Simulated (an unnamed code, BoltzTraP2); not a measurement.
# SnO (invented, wurtzite type): band edges, effective masses and transport

Aim: where do the bands of SnO (invented, wurtzite type) have their extrema, how heavy are electrons and holes, and what Seebeck coefficient follows?

Main program and level: unnamed code; DFT PBE, scalar-relativistic, plane waves, PAW.

### Step 1. The starting structure

The structure is hexagonal, space group P6_3mc (No. 186). Conventional cell: a = 3.607 Å, b = 3.607 Å, c = 5.891 Å, α = 90.00°, β = 90.00°, γ = 120.00°. Sn has 4 O at 2.21 Å nearest. Nearest to O lie 4 Sn at 2.21 Å. Farther neighbours and most contacts between anions are not listed.

### Step 2. A first look on a coarse mesh

A cheap first run: it tells metal from semiconductor and sets the mesh and the occupations of what follows.

input.yaml reads:

```yaml
crystal:
  lattice:
    - [3.607282, 0.0, 0.0]
    - [-1.803641, 3.123998, 0.0]
    - [0.0, 0.0, 5.89069]
  atoms:
    - { symbol: Sn, position: [0.333333, 0.666667, 0.0] }
    - { symbol: Sn, position: [0.666667, 0.333333, 0.5] }
    - { symbol: O, position: [0.333333, 0.666667, 0.375] }
    - { symbol: O, position: [0.666667, 0.333333, 0.875] }
kpoints:
  mp_grid: { grid: [6, 6, 4] }
hamiltonian:
  xc: pbe
scf:
  occupations: { method: gaussian, width: 0.1 }
output:
  forces: true
  stress: true
  eigenvalues: true
```

The run is started by

```sh
$ dft run input.yaml --threads 2 --pin off --max-ram 5120MiB --backend cpu --events-out ev --progress --plain --runs-dir out
```

Numbers of over 12 decimals in the logs are rounded to 6 here.

What it wrote:

```text
Warning: the atoms were moved onto the symmetric positions of the space group found under crystal.symmetry.tolerance 1.0e-5 (fractional; no operation is sought that the atoms, as they stand in a round, miss by more than twice it, and no atom is moved by as much as it), and the run uses the moved positions. Before a round's move an operation carried an atom to 3.61e-6 Å from where it should land, the largest such dist [...]
Engine: dft, aarch64-unknown-linux-gnu
Pseudopotentials: kind: paw
Pseudopotential: Sn, paw, valence charge 14, recommended cutoff 420 eV (normal), Sn.paw
Pseudopotential: O, paw, valence charge 6, recommended cutoff 420 eV (normal), O.paw
Functional definition: PBE
  parameter kappa = 0.804
  parameter beta = 0.066725
  exchange = pbe_x(kappa = kappa, mu = beta*pi^2/3)
  correlation = pbe_c(beta = beta)
Crystal: 4 atoms, lattice volume = 66.383 Å³
Basis set: ecut = 420 eV, 1291 PW (Γ), exchange–correlation on 50×50×80 points (8 copies of the dense FFT grid, shifted against one another)
Bands: 24, of which v1, the nominal top of the filled ones, is band 20 counted from 1 (19 counted from 0)
Symmetry: 12 space group operations
Space group: P63mc (ITA 186), of the structure as read, at distance tolerance 4.0e-5 Å
k-points: 21 of 144 (time reversal used)
Non-local potential: Sn, projectors of the file, l = 0: 2, l = 1: 2, l = 2: 2, l = 3: 2
Non-local potential: O, projectors of the file, l = 0: 2, l = 1: 2, l = 2: 1
PAW form: soft (Blöchl's): semilocal exchange-correlation on the pseudo side does not see the compensation charge
PAW one-centre angular grid: Sn, 590 points (default); XC on 64 Gauss nodes
PAW one-centre angular grid: O, 110 points (default); XC on 64 Gauss nodes
Initial density: superposition of atomic densities (neutral atoms: chi_scale 0, normalization atom), corrected by the library's trained network
Initial wavefunctions: pseudopotential atomic-orbital guess
Functional: x = pbe(κ = 0.804, μ = 0.219515), c = pbe(β = 0.066725)
SCF iter   1: F=—  HF=-13180.755290 eV  |F-HF|=—  |Δ(HF+E_count)|=         —  Δρ=8.96e-3  dr2=5.78e-2  ethr=1.77e-3  ⟨swp⟩=6.1  Hψ=2343  notcnv=0
preconditioner: auto → Resta (q_TF=auto, 2.507 Å⁻¹)  ε∞=3.6  [insulator: Δε(μ)=0.493 eV  Ē_g=17.851 eV  σ=0.100 eV  W_gap=1.00  n_scr=22 (ndim 8)  ℏωp=28.8 eV  f_vac=0.006  D(μ)=0.00/eV (n_scr^D=0)  ε∞_Penn≈3.6]
SCF iter   2: F=—  HF=-13180.745408 eV  |F-HF|=—  |Δ(HF+E_count)|=   9.88e-3  Δρ=3.07e-3  dr2=7.95e-3  ethr=1.44e-4  ⟨swp⟩=1.7  Hψ=736  notcnv=0
SCF iter   3: F=—  HF=-13180.744138 eV  |F-HF|=—  |Δ(HF+E_count)|=   1.27e-3  Δρ=7.56e-4  dr2=4.02e-4  ethr=1.99e-5  ⟨swp⟩=2.0  Hψ=627  notcnv=0
SCF iter   4: F=—  HF=-13180.744119 eV  |F-HF|=—  |Δ(HF+E_count)|=   1.92e-5  Δρ=1.38e-4  dr2=1.45e-5  ethr=1.01e-6  ⟨swp⟩=2.6  Hψ=813  notcnv=0
SCF iter   5: F=—  HF=-13180.744113 eV  |F-HF|=—  |Δ(HF+E_count)|=   6.65e-6  Δρ=4.20e-5  dr2=1.48e-6  ethr=3.62e-8  ⟨swp⟩=2.0  Hψ=924  notcnv=0
SCF iter   6: F=-13180.744113 eV  HF=-13180.744113 eV  |F-HF|=5.44e-8  |Δ(HF+E_count)|=   6.82e-7  Δρ=9.61e-6  dr2=7.16e-8  ethr=2.50e-10  ⟨swp⟩=3.5  Hψ=2239  notcnv=0
SCF 1 converged in 6 iterations: F = -13180.744113 eV  dr2 = 7.16e-8
  greatest PAW one-centre occupation: 0.993 electrons in one spin orbital (limit 2), on the Sn atom at site 1 (counted from 0), in its partial waves of l = 2
SCF converged after 6 iterations
Free energy (F): -13180.744113 eV
Harris-Foulkes:  -13180.744113 eV  (|F-HF|=5.44e-8)
Internal energy: -13180.744104 eV  (E = F + TS)
E sigma→0 (E₀):  -13180.744108 eV
Entropy (-TS):   -0.000010 eV (-0.002 meV/atom)
Fermi energy:    11.923325 eV
--- Per-component energies (eV) ---
  E_band       = -149.018658
  E_kinetic    = 730.484638
  E_local      = -2374.506931  (includes V_loc(G=0)·N_el)
  E_nonlocal   = 31.587816
  E_hartree    = 1312.094132
  E_xc         = -917.116303
  E_vxc        = -385.680617  (∫ρ·V_xc dr)
  E_paw        = -8584.380292  (= ΣΔE_a)
  E_vpaw       = -775.102880  (= ΣTr[D̂ρ^β])
  E_aug_tail   = 0.004670  (compensation charges beyond the density's cutoff)
  E_ewald      = -3378.911834
  E_smearing   = -0.000010  (= −TS)
  E_closure    = 0.000000  (closes the sum)
  Σ components = -13180.744113   (vs F -13180.744113, Δ=0.00e0)
--- Forces (eV/Å), atoms counted from 1 ---
  atom   1  Sn    -0.00000000    -0.00000000     0.15002500
  atom   2  Sn     0.00000000     0.00000000     0.15002500
  atom   3  O      0.00000000    -0.00000000    -0.15003215
  atom   4  O      0.00000000     0.00000000    -0.15003215
  max |Σ_I F_I| component: 1.43e-5 eV/Å
--- Stress (GPa, compression-positive) ---
       21.636361      -0.000000      -0.000000
       -0.000000      21.636361       0.000000
       -0.000000      -0.000000      22.793418
  P = ⅓ Tr σ = 22.0220 GPa (220.220 kbar)
--- Band table (eV; the first three rows and the last of 21) ---
  k-point 0: bands = [... 16 lower, 6.7237, 6.7410, 6.7410, 8.8543, 13.1300, 16.2373, 16.2373, 16.7002]
  k-point 1: bands = [... 16 lower, 6.6587, 6.6587, 7.3800, 8.7665, 13.2090, 15.4380, 16.2944, 16.2944]
  k-point 2: bands = [... 16 lower, 6.4623, 6.4623, 8.2902, 8.2902, 13.8720, 13.8720, 16.5277, 16.5277]
  k-point 20: bands = [... 16 lower, 5.9267, 5.9267, 11.0513, 11.0513, 13.1265, 13.1265, 13.1425, 13.1425]
```

Wall time 2.4 s (2 threads of Arm Neoverse N1, shared host); peak memory 0.29 GiB; 4.6 s of CPU time.

Reading the cycles: dr2 is the Hartree energy of the density residual (eV), the measure of convergence; HF is the Harris–Foulkes estimate of the energy, which meets the free energy F at convergence.

A gap read on the k-mesh alone can miss the band edges.

This step gave:

```yaml
free_energy: -13180.7441 eV
pressure: 22.02 GPa
energy_per_atom: -3295.1860 eV
volume_per_atom: 16.60 Å³
vbm_k: 0.1667, 0.3333, 0
cbm_k: 0, -0.5, 0
gap_on_the_ground_state_mesh: 0.4966 eV
direct_gap_on_the_ground_state_mesh: 0.8262 eV
```

Force by atom:

```tsv
atom	x (eV/Å)	y (eV/Å)	z (eV/Å)	size
Sn1	0.000	0.000	0.150	0.150
Sn2	0.000	0.000	0.150	0.150
O3	0.000	0.000	-0.150	0.150
O4	0.000	0.000	-0.150	0.150
```

The cell starts compressed (22.0 GPa), and the mesh shows a gap of 0.50 eV.

### Step 3. Rough relaxation

The start is far from rest, so a rough relaxation on the coarse mesh comes first.

input.yaml: that of step 2 with these lines changed.

```diff
@@ -20 +20,6 @@
   eigenvalues: true
+relax:
+  adjacent_minimum: "off"
+  f_tol: 0.05
+  max_steps: 80
+  cell: { stress_tol: 0.5 }
```

What it wrote:

```text
[...]
Crystal: 4 atoms, lattice volume = 66.383 Å³
Basis set: ecut = 420 eV, 1291 PW (Γ), exchange–correlation on 50×50×80 points (8 copies of the dense FFT grid, shifted against one another)
Bands: 24, of which v1, the nominal top of the filled ones, is band 20 counted from 1 (19 counted from 0)
Symmetry: 12 space group operations
[...]
k-points: 21 of 144 (time reversal used)
[...]
SCF iter   1: F=—  HF=-13180.755290 eV  |F-HF|=—  |Δ(HF+E_count)|=         —  Δρ=8.96e-3  dr2=5.78e-2  ethr=1.77e-3  ⟨swp⟩=6.1  Hψ=2343  notcnv=0
[...]
SCF iter   6: F=-13180.744113 eV  HF=-13180.744113 eV  |F-HF|=5.44e-8  |Δ(HF+E_count)|=   6.82e-7  Δρ=9.61e-6  dr2=7.16e-8  ethr=2.50e-10  ⟨swp⟩=3.5  Hψ=2243  notcnv=0
SCF 1 converged in 6 iterations: F = -13180.744113 eV  dr2 = 7.16e-8
[...]
relax step   1: F+E_penalty+E_count = -13180.74411333 eV  Δ(F+E_penalty+E_count) = +0.000e0 eV  max|allowed force component| = 1.500e-1 eV/Å  Δτ_max = 0.0000 Å  P = +22.022 GPa  Ω = 66.383 Å³  (6 SCF iters, dr2 threshold 1.00e-7 eV, accepted)
Crystal: 4 atoms, lattice volume = 75.568 Å³
Basis set: ecut = 420 eV, 1497 PW (Γ), exchange–correlation on 50×50×80 points (8 copies of the dense FFT grid, shifted against one another)
[...]
iter 1 solved again at ethr=8.55e-5 eV; its pass at ethr=3.10e-3 eV (dr2=3.42e-2 eV) is discarded
[...]
SCF iter   6: F=-13181.502310 eV  HF=-13181.502310 eV  |F-HF|=3.69e-7  |Δ(HF+E_count)|=   9.10e-6  Δρ=1.70e-5  dr2=2.43e-7  ethr=1.00e-9  ⟨swp⟩=5.2  Hψ=2556  notcnv=0
SCF 2 converged in 6 iterations: F = -13181.502310 eV  dr2 = 2.43e-7
[...]
relax step   2: F+E_penalty+E_count = -13181.50231050 eV  Δ(F+E_penalty+E_count) = -7.582e-1 eV  max|allowed force component| = 4.741e-2 eV/Å  Δτ_max = 0.0080 Å  P = +6.448 GPa  Ω = 75.568 Å³  energy of the carried Pulay correction = -2.572e-2 eV  (6 SCF iters, dr2 threshold 4.00e-7 eV, accepted)
Crystal: 4 atoms, lattice volume = 80.163 Å³
Basis set: ecut = 420 eV, 1581 PW (Γ), exchange–correlation on 50×50×80 points (8 copies of the dense FFT grid, shifted against one another)
[...]
SCF iter   6: F=-13181.595426 eV  HF=-13181.595426 eV  |F-HF|=1.19e-7  |Δ(HF+E_count)|=   2.17e-6  Δρ=8.74e-6  dr2=7.09e-8  ethr=1.00e-9  ⟨swp⟩=6.2  Hψ=2254  notcnv=0
SCF 3 converged in 6 iterations: F = -13181.595426 eV  dr2 = 7.09e-8
[...]
relax step   3: F+E_penalty+E_count = -13181.59542642 eV  Δ(F+E_penalty+E_count) = -9.312e-2 eV  max|allowed force component| = 1.373e-2 eV/Å  Δτ_max = 0.0022 Å  P = +1.039 GPa  Ω = 80.163 Å³  energy of the carried Pulay correction = -3.738e-2 eV  (6 SCF iters, dr2 threshold 4.00e-7 eV, accepted)
[... from here on, the SCF cycles and remarks between the steps are left out ...]
relax step   4: F+E_penalty+E_count = -13181.59661701 eV  Δ(F+E_penalty+E_count) = -1.191e-3 eV  max|allowed force component| = 1.235e-2 eV/Å  Δτ_max = 0.0014 Å  P = +0.058 GPa  Ω = 81.135 Å³  energy of the carried Pulay correction = -3.975e-2 eV  (5 SCF iters, dr2 threshold 4.00e-7 eV, accepted)
relax step   5: F+E_penalty+E_count = -13181.59675068 eV  Δ(F+E_penalty+E_count) = -1.337e-4 eV  max|allowed force component| = 1.748e-2 eV/Å  Δτ_max = 0.0026 Å  P = -0.070 GPa  Ω = 81.286 Å³  energy of the carried Pulay correction = -4.012e-2 eV  (6 SCF iters, accepted)
relax step   6: F+E_penalty+E_count = -13181.59920954 eV  Δ(F+E_penalty+E_count) = -2.459e-3 eV  max|allowed force component| = 8.967e-2 eV/Å  Δτ_max = 0.0402 Å  P = -1.695 GPa  Ω = 82.636 Å³  energy of the carried Pulay correction = -4.336e-2 eV  (8 SCF iters, accepted)
relax step   7: F+E_penalty+E_count = -13181.60588627 eV  Δ(F+E_penalty+E_count) = -6.677e-3 eV  max|allowed force component| = 9.255e-2 eV/Å  Δτ_max = 0.0119 Å  P = -1.717 GPa  Ω = 82.343 Å³  energy of the carried Pulay correction = -4.266e-2 eV  (6 SCF iters, dr2 threshold 4.00e-7 eV, accepted)
relax step   8: F+E_penalty+E_count = -13181.62398913 eV  Δ(F+E_penalty+E_count) = -1.810e-2 eV  max|allowed force component| = 2.176e-2 eV/Å  Δτ_max = 0.0050 Å  P = +0.383 GPa  Ω = 80.058 Å³  energy of the carried Pulay correction = -3.712e-2 eV  (6 SCF iters, dr2 threshold 4.00e-7 eV, accepted)
relax step   9: F+E_penalty+E_count = -13181.75599492 eV  Δ(F+E_penalty+E_count) = -1.320e-1 eV  max|allowed force component| = 2.432e-2 eV/Å  Δτ_max = 0.0000 Å  P = +2.176 GPa  Ω = 80.058 Å³  stress off target by 2.79e0 GPa  SCF on the basis re-selected at this cell (its energy is not comparable with the rows above)  (7 SCF iters)
relax step  10: F+E_penalty+E_count = -13181.78531437 eV  Δ(F+E_penalty+E_count) = -2.932e-2 eV  max|allowed force component| = 2.409e-2 eV/Å  Δτ_max = 0.0201 Å  P = +0.636 GPa  Ω = 81.498 Å³  energy of the carried Pulay correction = -2.737e-3 eV  (6 SCF iters, dr2 threshold 4.00e-7 eV, accepted)
relax step  11: F+E_penalty+E_count = -13181.78693590 eV  Δ(F+E_penalty+E_count) = -1.622e-3 eV  max|allowed force component| = 3.504e-3 eV/Å  Δτ_max = 0.0040 Å  P = -0.078 GPa  Ω = 82.597 Å³  energy of the carried Pulay correction = -5.370e-3 eV  (6 SCF iters, dr2 threshold 4.00e-7 eV, accepted)
Basis set: ecut = 420 eV, 1591 PW (Γ), exchange–correlation on 60×60×80 points (8 copies of the dense FFT grid, shifted against one another)
[...]
SCF iter   5: F=-13181.794767 eV  HF=-13181.794767 eV  |F-HF|=1.38e-10  |Δ(HF+E_count)|=   2.28e-8  Δρ=9.44e-7  dr2=5.43e-10  ethr=1.00e-11  ⟨swp⟩=5.4  Hψ=1923  notcnv=0
SCF 12 converged in 5 iterations: F = -13181.794767 eV  dr2 = 5.43e-10
relax step  12: F+E_penalty+E_count = -13181.79476719 eV  Δ(F+E_penalty+E_count) = -7.831e-3 eV  max|allowed force component| = 4.195e-3 eV/Å  Δτ_max = 0.0000 Å  P = -0.042 GPa  Ω = 82.597 Å³  stress off target by 2.69e-1 GPa  SCF on the basis re-selected at this cell (its energy is not comparable with the rows above)  (5 SCF iters)
[...]
SCF converged after 5 iterations
Free energy (F): -13181.794767 eV
[...]
Internal energy: -13181.794767 eV  (E = F + TS)
E sigma→0 (E₀):  -13181.794767 eV
Fermi energy:    8.331869 eV
[...]
--- Forces (eV/Å), atoms counted from 1 ---
  atom   1  Sn    -0.00000000    -0.00000000    -0.00419270
  atom   2  Sn     0.00000000     0.00000000    -0.00419270
  atom   3  O     -0.00000000    -0.00000000     0.00419655
  atom   4  O      0.00000000     0.00000000     0.00419655
  max |Σ_I F_I| component: 7.71e-6 eV/Å
--- Stress (GPa, compression-positive) ---
        0.071208      -0.000000      -0.000000
       -0.000000       0.071208      -0.000000
       -0.000000       0.000000      -0.268712
  P = ⅓ Tr σ = -0.0421 GPa (-0.421 kbar)
--- Band table (eV; the first three rows and the last of 21) ---
  k-point 0: bands = [... 16 lower, 4.5259, 4.6223, 4.6223, 4.9088, 10.9556, 11.4378, 11.4378, 12.2688]
  k-point 1: bands = [... 16 lower, 4.5139, 4.5139, 5.0384, 5.3089, 10.7193, 11.4501, 11.4501, 12.0333]
  k-point 2: bands = [... 16 lower, 4.2444, 4.2444, 5.6560, 5.6560, 11.0529, 11.0529, 11.6371, 11.6371]
  k-point 20: bands = [... 16 lower, 4.3023, 4.3023, 7.6576, 7.6576, 9.2119, 9.2119, 10.3138, 10.3138]
--- Relaxed structure (10 steps of the walk, 10 accepted, 2 SCFs on fresh bases) ---
  F+E_penalty+E_count = -13181.79476719 eV   max|allowed force component| = 4.195e-3 eV/Å   (the final SCF, on the basis selected at the relaxed cell)
  cell:  # Å, volume = 82.5973 Å³
    - [4.142424, -9.902109082583556e-18, -6.133502478280207e-18]
    - [-2.071212, 3.587444, 3.066751239140114e-18]
    - [-1.001600674688628e-17, 0, 5.558101]
  atoms:
    - { symbol: Sn, position: [0.333333, 0.666667, -0.011390] }
    - { symbol: Sn, position: [0.666667, 0.333333, 0.488610] }
    - { symbol: O, position: [0.333333, 0.666667, 0.386390] }
    - { symbol: O, position: [0.666667, 0.333333, 0.886390] }
```

Run time: 37 s. Hardware: 2 threads; peak memory 0.34 GiB; 71 s of CPU time.

The steps of the relaxation:

```tsv
step	energy less that of the first step (eV)	largest force component (eV/Å)	pressure (GPa)	volume (Å³)
1	0.0000	0.1500	22.02	66.38
2	-0.7582	0.0474	6.45	75.57
3	-0.8513	0.0137	1.04	80.16
4	-0.8525	0.0124	0.06	81.13
5	-0.8526	0.0175	-0.07	81.29
6	-0.8551	0.0897	-1.70	82.64
7	-0.8618	0.0926	-1.72	82.34
8	-0.8799	0.0218	0.38	80.06
9*	-1.0119	0.0243	2.18	80.06
10	-1.0412	0.0241	0.64	81.50
11	-1.0428	0.0035	-0.08	82.60
12*	-1.0507	0.0042	-0.04	82.60
```

Relaxation steps marked * repeat the geometry before them on a plane-wave basis chosen anew for their cell, so energy and pressure can jump there.

Forces are held to the 12 operations that the run works with; a distortion that breaks them can't arise in this run.

```tsv
cell as run	before	after	change
a (Å)	3.607	4.142	+14.8 %
b (Å)	3.607	4.142	+14.8 %
c (Å)	5.891	5.558	-5.6 %
volume (Å³/atom)	16.60	20.65	+24.4 %
```

The atoms that moved most (Å, as changes of fractional coordinates times the final cell):

```tsv
atom	dx	dy	dz	length
O3	0.000	0.000	0.063	0.063
Sn1	0.000	0.000	-0.063	0.063
Sn2	0.000	0.000	-0.063	0.063
O4	0.000	0.000	0.063	0.063
```

Final coordinates:

```xyz
4
Lattice="4.1424 0.0000 0.0000 -2.0712 3.5874 0.0000 0.0000 0.0000 5.5581" Properties=species:S:1:pos:R:3 pbc="T T T"
Sn    0.0000    2.3916   -0.0633
Sn    2.0712    1.1958    2.7157
O     0.0000    2.3916    2.1476
O     2.0712    1.1958    4.9266
```

This step gave:

```
free energy                         : -13181.7948 eV
pressure                            : -0.04210 GPa
energy per atom                     : -3295.4487 eV
volume per atom                     : 20.65 Å³
VBM k                               : 0.3333, 0.3333, -0.5
CBM k                               : 0, -0.5, 0.25
gap on the ground-state mesh        : 1.351 eV
direct gap on the ground-state mesh : 1.554 eV
```

The relaxation ends with a largest force component of 0.0042 eV/Å and a pressure of -0.04 GPa.

### Step 4. Relaxing the structure

Gaps and masses hang on the geometry, which is therefore relaxed at this level first.

input.yaml reads:

```yaml
crystal:
  lattice:
    - [4.1424237035, 0.0, 0.0]
    - [-2.0712118518, 3.5874441605, 0.0]
    - [0.0, 0.0, 5.5581009943]
  atoms:
    - { symbol: Sn, position: [0.3333333333, 0.6666666667, -0.0113899614] }
    - { symbol: Sn, position: [0.6666666667, 0.3333333333, 0.4886100386] }
    - { symbol: O, position: [0.3333333333, 0.6666666667, 0.3863899614] }
    - { symbol: O, position: [0.6666666667, 0.3333333333, 0.8863899614] }
kpoints:
  mp_grid: { grid: [9, 9, 6] }
hamiltonian:
  xc: pbe
scf:
  occupations: { method: gaussian, width: 0.02 }
output:
  forces: true
  stress: true
  eigenvalues: true
relax:
  adjacent_minimum: "off"
  f_tol: 0.005
  max_steps: 80
  cell: { stress_tol: 0.05 }
```

What it wrote:

```text
[...]
Crystal: 4 atoms, lattice volume = 82.597 Å³
Basis set: ecut = 420 eV, 1591 PW (Γ), exchange–correlation on 60×60×80 points (8 copies of the dense FFT grid, shifted against one another)
Bands: 24, of which v1, the nominal top of the filled ones, is band 20 counted from 1 (19 counted from 0)
Symmetry: 12 space group operations
[...]
k-points: 48 of 486 (time reversal used)
[...]
--- Relaxed structure (4 steps of the walk, 4 accepted, 1 SCFs on fresh bases) ---
[...]
cell:  # Å, volume = 82.4854 Å³
    - [4.153097, 2.8941678284939408e-11, 0]
    - [-2.076548, 3.596687, 0]
    - [0, 0, 5.522078]
  atoms:
    - { symbol: Sn, position: [0.333333, 0.666667, -0.012321] }
    - { symbol: Sn, position: [0.666667, 0.333333, 0.487679] }
    - { symbol: O, position: [0.333333, 0.666667, 0.387321] }
    - { symbol: O, position: [0.666667, 0.333333, 0.887321] }
[key lines of the parts left out:]
SCF converged after 6 iterations
Free energy (F): -13181.793995 eV
Fermi energy:    8.339824 eV
P = ⅓ Tr σ = 0.0176 GPa (0.176 kbar)
```

Run time: 37 s. Hardware: 2 threads; peak memory 0.37 GiB; 74 s of CPU time.

The steps of the relaxation:

```tsv
step	energy less that of the first step (eV)	largest force component (eV/Å)	pressure (GPa)	volume (Å³)
1	0.0000	0.0024	-0.03	82.60
2	-0.0008	0.0047	0.03	82.46
3	-0.0007	0.0074	-0.07	82.57
4	-0.0009	0.0001	0.02	82.49
5*	-0.0005	0.0002	0.02	82.49
```

Relaxation steps marked * repeat the geometry before them on a plane-wave basis chosen anew for their cell, so energy and pressure can jump there.

The run keeps the 12 symmetry operations that it works with, so distortions that break them were not tested.

```tsv
conventional cell, symmetrised	before	after	change
a (Å)	4.142	4.153	+0.3 %
b (Å)	4.142	4.153	+0.3 %
c (Å)	5.558	5.522	-0.6 %
volume (Å³/atom)	20.65	20.62	-0.1 %
```

This step gave:

```yaml
free_energy: -13181.7940 eV
pressure: 0.01757 GPa
energy_per_atom: -3295.4485 eV
volume_per_atom: 20.62 Å³
cbm_k: 0, 0.4444, 0.3333
gap_on_the_ground_state_mesh: 1.296 eV
direct_gap_on_the_ground_state_mesh: 1.515 eV
```

The cell shrank by 0.1 % in volume. First to last step the energy falls by 0.001 eV, across changes of basis; the largest move, 0.005 Å, is that of O4 and 3 other atoms alike.

(Continued in part 2 of 3.)

[Launcher and loader lines and one remark on files are left out of these logs.]

[Logs are printed without paths, hosts, clocks, repeated set-up lines and the standing remarks that a program may print on its own settings, such as how far it seeks lower states.]

[Hosts, paths, dates, database ids (printed as entryN), source tags and the programs' standing remarks are cut or masked in the printed files.]
